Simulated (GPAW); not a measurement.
# Core-hole calculation of the Te K edge in zinc-blende (ZnTe)₁₋ₓ(CdTe)ₓ at x = 0.125

Aim: the Te K edge in zinc-blende (ZnTe)₁₋ₓ(CdTe)ₓ at x = 0.125, one member of a composition series.

Program: GPAW 26.7.0. Level of theory: X-ray absorption from dipole matrix elements to empty bands, plane-wave PAW PBE. Results are calculated unless marked as measured.

## Step 1: Set-up

The cell holds 16 atoms: 7 Zn, 8 Te and 1 Cd. Cell: a = 8.699 Å, b = 8.699 Å, c = 8.699 Å, α = 60.0°, β = 60.0°, γ = 60.0°. 16-atom zinc-blende cell, 1 of 8 Zn sites taken by Cd at random, lattice constants typed for the ends and interpolated (Vegard).

## Step 2: Relaxation

Bond lengths around the absorber set the edge shape, so the atoms are relaxed before any spectrum.

File relax.py:

```python
import numpy as np
from ase import Atoms
from ase.parallel import parprint, paropen
from gpaw import GPAW, PW, FermiDirac, Mixer, MixerDif, setup_paths
from ase.optimize import BFGS

atoms = Atoms('ZnTeZnTeZnTeZnTeZnTeZnTeCdTeZnTe',
    cell=[[0, 6.151125, 6.151125],
     [6.151125, 0, 6.151125],
     [6.151125, 6.151125, 0]],
    scaled_positions=[[0.00086, 0.002333, 0.999147],
     [0.125301, 0.124015, 0.12335],
     [0.999414, 0.002897, 0.498943],
     [0.126853, 0.128646, 0.628731],
     [0.000737, 0.49614, 0.999058],
     [0.127473, 0.622848, 0.12786],
     [0.998059, 0.500182, 0.496432],
     [0.124134, 0.625174, 0.625402],
     [0.498079, 0.001237, 0.99899],
     [0.622838, 0.13038, 0.124914],
     [0.501489, 0.002955, 0.503151],
     [0.627806, 0.125346, 0.625334],
     [0.497232, 0.499012, 0.000308],
     [0.623746, 0.627812, 0.12286],
     [0.496535, 0.50139, 0.499541],
     [0.624246, 0.621019, 0.626574]],
    pbc=True)
atoms.calc = GPAW(legacy_gpaw=True, mode=PW(400, force_complex_dtype=True), xc='PBE', setups={},
    kpts={'size': (3, 3, 3), 'gamma': True}, occupations=FermiDirac(0.08),
    charge=0, mixer=Mixer(0.1, 5, 50), maxiter=150,
    convergence={'density': 0.0001, 'eigenstates': 1e-6}, txt='relax.txt')
steps = []
opt = BFGS(atoms, logfile='-')
opt.attach(lambda: steps.append([atoms.get_potential_energy(), float(np.linalg.norm(atoms.get_forces(), axis=1).max())]))
done = opt.run(fmax=0.05, steps=30)
out = dict(done=bool(done), steps=steps, frac=atoms.get_scaled_positions().tolist())
import json
with paropen('out.json', 'w') as f:
    json.dump(out, f)
```

Command:

```console
OMP_NUM_THREADS=1 mpirun -n 4 gpaw python relax.py
```

Numbers of over 12 decimals in the logs are rounded to 6 here.

The log of the run:

```text
Input parameters:
  convergence: {density: 0.0001,
                eigenstates: 1e-06}
  kpts: {gamma: True,
         size: (3, 3, 3)}
  maxiter: 150
  mixer: {backend: pulay,
          beta: 0.1,
          method: separate,
          nmaxold: 5,
          weight: 50}
  mode: {ecut: 400.0,
         force_complex_dtype: True,
         name: pw}
  occupations: {fixmagmom: False,
                name: fermi-dirac,
[...]
14 Zn    0.00867    0.01438   -0.01737
 15 Te    0.00181    0.03516   -0.01447
Step     Time          Energy          fmax
BFGS:    0 02:41:43      -41.364189        1.675817
BFGS:    1 02:42:30      -41.479215        1.306502
BFGS:    2 02:43:34      -41.720220        0.235062
BFGS:    3 02:44:22      -41.730500        0.126743
BFGS:    4 02:44:52      -41.731298        0.110828
BFGS:    5 02:46:02      -41.637018        0.611743
BFGS:    6 02:47:09      -41.733418        0.047589
[key lines of the parts left out:]
Converged after 11 iterations.
Dipole moment: (-39.109636, -38.788035, -42.475434) |e|*Ang
Free energy:    -41.733418
Fermi level: 4.59922
```

It took 7.5 min on 4 MPI ranks of Arm Neoverse V2, shared host; peak memory 0.42 GiB.

In 6 steps the energy fell by 369 meV (energies extrapolated to zero smearing) and the largest force to 0.048 eV/Å. Atom 10 (Te; the text counts from 1, the script from 0) is among those that moved most, by 0.14 Å.

## Step 3: The field without a hole

A plain self-consistent run shows whether there is a gap, which decides the set-up of the core-hole run.

File scf.py:

```python
import numpy as np
from ase import Atoms
from ase.parallel import parprint, paropen
from gpaw import GPAW, PW, FermiDirac, Mixer, MixerDif, setup_paths
from gpaw.test import gen
setup_paths.insert(0, '.')
gen('Te', name='nch1s', xcname='PBE', corehole=(1, 0, 0), write_xml=True)
from gpaw.mpi import world
world.barrier()

atoms = Atoms('ZnTeZnTeZnTeZnTeZnTeZnTeCdTeZnTe',
    cell=[[0, 6.151125, 6.151125],
     [6.151125, 0, 6.151125],
     [6.151125, 6.151125, 0]],
    scaled_positions=[[0.9994794, 0.0009472, 0.0001896],
     [0.1252319, 0.1246972, 0.1252676],
     [0.0021147, 0.0014774, 0.5003719],
     [0.1266434, 0.1258951, 0.625794],
     [0.00048, 0.4985962, 0.999074],
     [0.1091755, 0.6303175, 0.1291216],
     [0.9986705, 0.5002815, 0.5001041],
     [0.1230258, 0.6260928, 0.6245787],
     [0.4993055, 0.0017816, 0.9994299],
     [0.6290086, 0.1107412, 0.1314097],
     [0.5015271, 0.0007515, 0.5024522],
     [0.6263733, 0.126774, 0.6253005],
     [0.4990109, 0.5006868, 0.9996562],
     [0.629638, 0.630885, 0.1287253],
     [0.4969327, 0.5011043, 0.4991019],
     [0.6280841, 0.6305288, 0.609833]],
    pbc=True)
atoms.calc = calc = GPAW(legacy_gpaw=True, mode=PW(400, force_complex_dtype=True), xc='PBE', setups={1: 'nch1s'},
    kpts={'size': (2, 2, 2), 'gamma': True}, occupations=FermiDirac(0.05),
    charge=0, mixer=Mixer(0.1, 5, 50), maxiter=150,
    convergence={'density': 0.0001, 'eigenstates': 1e-6}, txt='scf.txt')
energy = atoms.get_potential_energy() + calc.get_reference_energy()
ef = calc.get_fermi_level()
out = dict(energy=energy, fermi=ef, forces=atoms.get_forces().tolist())
parprint(f'all-electron energy {energy:.4f} eV, Fermi level {ef:.4f} eV')
ev = np.array([[calc.get_eigenvalues(k, s) for k in range(len(calc.get_ibz_k_points()))] for s in range(calc.get_number_of_spins())])
out['homo'], out['lumo'], out['counts'] = ev[ev < ef].max(), ev[ev > ef].min(), sorted(set((ev < ef).sum((0, 2)).tolist()))
out['filled'] = (ev[:, 0] < ef).sum(1).tolist()
import json
with paropen('out.json', 'w') as f:
    json.dump(out, f)
```

Command:

```console
OMP_NUM_THREADS=1 mpirun -n 4 gpaw python scf.py
```

The log of the run:

```text
Input parameters:
  convergence: {density: 0.0001,
                eigenstates: 1e-06}
  kpts: {gamma: True,
         size: (2, 2, 2)}
  maxiter: 150
  mixer: {backend: pulay,
          beta: 0.1,
          method: separate,
          nmaxold: 5,
          weight: 50}
  mode: {ecut: 400.0,
         force_complex_dtype: True,
         name: pw}
  occupations: {fixmagmom: False,
                name: fermi-dirac,
                width: 0.05}
  setups: {1: nch1s}
  xc: PBE

Initialize ...

[... PAW data sets ...]

Reference energy: -1972527.873862  # eV

Spin-paired calculation

[... convergence settings ...]
Symmetries present (total): 1
  [... symmetry matrices ...]

8 k-points: 2 x 2 x 2 Monkhorst-Pack grid + [1/4,1/4,1/4]
8 k-points in the irreducible part of the Brillouin zone
       k-points in crystal coordinates                weights
   0:     0.00000000    0.00000000    0.00000000          1/8
   1:     0.00000000    0.00000000    0.50000000          1/8
   2:     0.00000000    0.50000000    0.00000000          1/8
   3:     0.00000000    0.50000000    0.50000000          1/8
   4:     0.50000000    0.00000000    0.00000000          1/8
   5:     0.50000000    0.00000000    0.50000000          1/8
   6:     0.50000000    0.50000000    0.00000000          1/8
   7:     0.50000000    0.50000000    0.50000000          1/8

Wave functions: Plane wave expansion
  Cutoff energy: 400.000 eV
  Number of coefficients (min, max): 8393, 8480
  Pulay-stress correction: 0.000000 eV/Ang^3 (de/decut=0.000000)
  Using FFTW library
  Wavefunction extrapolation:
    Improved wavefunction reuse through dual PAW basis

Occupation numbers: Fermi-Dirac:
  width: 0.0500  # eV

Eigensolver
   Davidson(niter=2)

Densities:
  Coarse grid: 42*42*42 grid
  Fine grid: 84*84*84 grid
  Total Charge: 0.000000

Density mixing:
  Method: separate
  Backend: pulay
  Linear mixing parameter: 0.1
  old densities: 5
  Width of damping distribution: 1.1
  Damping of long wavelength oscillations: 50

[... Hamiltonian set-up ...]
Number of atoms: 16
Number of atomic orbitals: 104
Number of bands in calculation: 91
Number of valence electrons: 144
Bands to converge: occupied

... initialized

Initializing position-dependent things.

Density initialized from atomic densities
Creating initial wave functions:
  91 bands from LCAO basis set

                           Zn

                             Te
                                  Cd
                    Te
          Zn             Zn
                      Te
                           Zn
             Te            Te
                 Zn             Zn
                  Te

                    Te

           Te  Zn

Atomic positions and initial magnetic moments

Positions:
   0 Zn     0.006993    6.149089    6.153749    ( 0.0000,  0.0000,  0.0000)
   1 Te     1.537565    1.540854    1.537345    ( 0.0000,  0.0000,  0.0000)
   2 Zn     3.086938    3.090858    0.022095    ( 0.0000,  0.0000,  0.0000)
   3 Te     4.623734    4.628337    1.553396    ( 0.0000,  0.0000,  0.0000)
   4 Zn     9.212357    6.148382    3.069880    ( 0.0000,  0.0000,  0.0000)
   5 Te     4.671405    1.465795    4.548714    ( 0.0000,  0.0000,  0.0000)
   6 Zn     6.153497    9.219150    9.220241    ( 0.0000,  0.0000,  0.0000)
[...]
13 Te     4.672458    4.664787    7.753635    ( 0.0000,  0.0000,  0.0000)
  14 Zn     6.152393    6.126733    6.139050    ( 0.0000,  0.0000,  0.0000)
  15 Te     7.629620    7.614583    7.741885    ( 0.0000,  0.0000,  0.0000)

Unit cell:
           periodic     x           y           z      points  spacing
  1. axis:    yes    0.000000    6.151125    6.151125    42     0.1691
  2. axis:    yes    6.151125    0.000000    6.151125    42     0.1691
  3. axis:    yes    6.151125    6.151125    0.000000    42     0.1691

  Lengths:   8.699004   8.699004   8.699004
  Angles:   60.000000  60.000000  60.000000

Effective grid spacing dv^(1/3) = 0.1845

iter:   1   -40.982039
iter:   2   -41.676284   -0.37  -1.29
iter:   3   -41.104970   -1.32  -1.33
iter:   4   -41.192349   -1.66  -1.51
iter:   5   -41.210921   -1.88  -1.67
iter:   6   -41.159698c  -2.97  -2.24
iter:   7   -41.128467   -3.05  -2.48
iter:   8   -41.126033c  -3.62  -2.81
iter:   9   -41.124037c  -3.74  -2.95
iter:  10   -41.124158c  -4.45  -3.37
iter:  11   -41.124116c  -5.35  -3.61
iter:  12   -41.124185c  -5.18  -3.73
iter:  13   -41.124149c  -5.06  -3.87
iter:  14   -41.124101c  -6.07c -4.06c

Converged after 14 iterations.

Dipole moment: (-38.959286, -38.638084, -42.328387) |e|*Ang

Energy contributions relative to reference atoms: (reference = -1972527.873862)

Kinetic:       +118.237843
Potential:     -102.767124
External:        +0.000000
XC:             -57.976987
Entropy (-ST):   -0.000008
Local:           +1.382171
SIC:             +0.000000
--------------------------
Free energy:    -41.124105
Extrapolated:   -41.124101

Showing only first 2 kpts
 Kpt  Band  Eigenvalues  Occupancy
  0    70      4.01213    1.99998
  0    71      4.01301    1.99998
  0    72      5.12035    0.00005
  0    73      5.73464    0.00000

  1    70      3.58758    2.00000
  1    71      3.58873    2.00000
  1    72      5.97698    0.00000
  1    73      6.15562    0.00000

Fermi level: 4.59364

Gap: 1.107 eV
Transition (v -> c):
  (s=0, k=0, n=71, [0.00, 0.00, 0.00]) -> (s=0, k=0, n=72, [0.00, 0.00, 0.00])
No difference between direct/indirect transitions

Forces in eV/Ang:
  0 Zn   -0.00127   -0.00149    0.02703
  1 Te    0.00499   -0.00402    0.00017
  2 Zn   -0.00596   -0.01079   -0.02202
  3 Te    0.00172   -0.00840   -0.00500
  4 Zn   -0.02008   -0.01125    0.00556
  5 Te    0.00571    0.02649    0.00465
  6 Zn   -0.00106    0.02335    0.00901
[...]
13 Te   -0.00822   -0.01158   -0.01398
 14 Zn    0.00758    0.01330   -0.01554
 15 Te    0.00381    0.02177   -0.00222
Scalar-relativistic atomic PBE calculation for Te (Tellurium, Z=52)
Core hole in 1s state (1s occupation: 2.0)
750 radial gridpoints.
|------------------------------------------------|
|------------------------------------------------|
[... the atom generator's iteration count ...]

Energy contributions:
-------------------------
Kinetic:    +7108.250787
XC:          -175.472212
Potential: -13723.711045
-------------------------
Total:      -6790.932470

state      eigenvalue         ekin         rmax
-----------------------------------------------
1s^2.0 : -1160.814298  1480.750456        0.018
2s^2.0 :  -178.080016   309.379001        0.101
2p^6.0 :  -160.017845   291.944121        0.081
3s^2.0 :   -35.440441    89.454795        0.293
3p^6.0 :   -29.546334    82.849566        0.286
3d^10.0:   -20.582915    75.521181        0.238
4s^2.0 :    -6.034797    24.833656        0.701
4p^6.0 :    -4.205216    21.277200        0.738
4d^10.0:    -1.530975    15.102676        0.811
5s^2.0 :    -0.554494     3.827682        1.795
5p^4.0 :    -0.218855     2.273928        2.171
-----------------------------------------------
(units: Bohr and Hartree)

Generating PAW setup
Kinetic energy of the core from tauc = 7310.467156876666
Cutoffs:
rc(s)=2.230
rc(p)=2.260
rc(d)=2.340
rc(vbar)=2.160
rc(comp)=2.160
rc(nct)=2.340

Kinetic energy of the core states: 7091.499712
Charge: 0.0
Core electrons: 46.0
Valence electrons: 6.0
Pseudo-core charge: 1.877763
Shape function alpha=2.143
Pseudo-electron charge 8.550409
state    eigenvalue         norm
--------------------------------
5s(2) :    -0.554494     1.250797
*s    :     0.445506
5p(4) :    -0.218855     1.042763
*p    :     0.781145
*d    :     0.000000
--------------------------------

Diagonalizing with gridspacing h=0.050

state   all-electron     PAW
-------------------------------
5s:      -0.554494    -0.557554
5p:      -0.218855    -0.220050
*d:                    0.032254
*f:                    0.070321
-------------------------------
all-electron energy -1972568.9980 eV, Fermi level 4.5936 eV
```

The job ended after 51 s (4 MPI ranks; peak memory 0.39 GiB).

The mesh shows a gap of 1.11 eV. The excited electron is kept all the same, so that all members of the series, with or without a gap, are treated alike.

## Step 4: Cell without a hole, the energy reference

The photon energy needs a difference of total energies, so the cell and mesh of the coming hole run are first run without a hole.

scf.py: that of step 3 with these lines changed.

```diff
@@ -32,3 +32,3 @@
 atoms.calc = calc = GPAW(legacy_gpaw=True, mode=PW(400, force_complex_dtype=True), xc='PBE', setups={1: 'nch1s'},
-    kpts={'size': (2, 2, 2), 'gamma': True}, occupations=FermiDirac(0.05),
+    kpts={'size': (3, 3, 3), 'gamma': True}, occupations=FermiDirac(0.02),
     charge=0, mixer=Mixer(0.1, 5, 50), maxiter=150,
```

The log of the run:

```text
Input parameters:
  convergence: {density: 0.0001,
                eigenstates: 1e-06}
  kpts: {gamma: True,
         size: (3, 3, 3)}
  maxiter: 150
  mixer: {backend: pulay,
          beta: 0.1,
          method: separate,
          nmaxold: 5,
          weight: 50}
  mode: {ecut: 400.0,
         force_complex_dtype: True,
         name: pw}
  occupations: {fixmagmom: False,
                name: fermi-dirac,
[...]
5s(2) :    -0.554494     1.250797
*s    :     0.445506
5p(4) :    -0.218855     1.042763
*p    :     0.781145
*d    :     0.000000
--------------------------------

Diagonalizing with gridspacing h=0.050

state   all-electron     PAW
-------------------------------
5s:      -0.554494    -0.557554
5p:      -0.218855    -0.220050
*d:                    0.032254
*f:                    0.070321
-------------------------------
all-electron energy -1972569.6058 eV, Fermi level 4.4512 eV
[key lines of the parts left out:]
Converged after 14 iterations.
Dipole moment: (-39.109427, -38.787183, -42.473083) |e|*Ang
Free energy:    -41.731915
Fermi level: 4.45122
```

The job ended after 93 s (4 MPI ranks; peak memory 0.41 GiB).

Reference energy: -1972569.606 eV with the cores included.

[end of part 1 of 3]

[Banner, clock and machine lines of the logs are left out without a mark of their own.]

[Logs are printed without paths, hosts, clocks, repeated set-up lines and the standing remarks that a program may print on its own settings, such as how far it seeks lower states.]

[Hosts, paths, dates, database ids (printed as entryN), source tags and the programs' standing remarks are cut or masked in the printed files.]

[Lists of maxima count a maximum above −3 eV only where it reaches 4 % of the highest in the window and stands out from its surroundings by 2 % of it (1.5 % where it reaches 55 %); shoulders and weaker maxima are passed over, and of the rest the first, up to two pre-edge ones and the few strongest are named.]
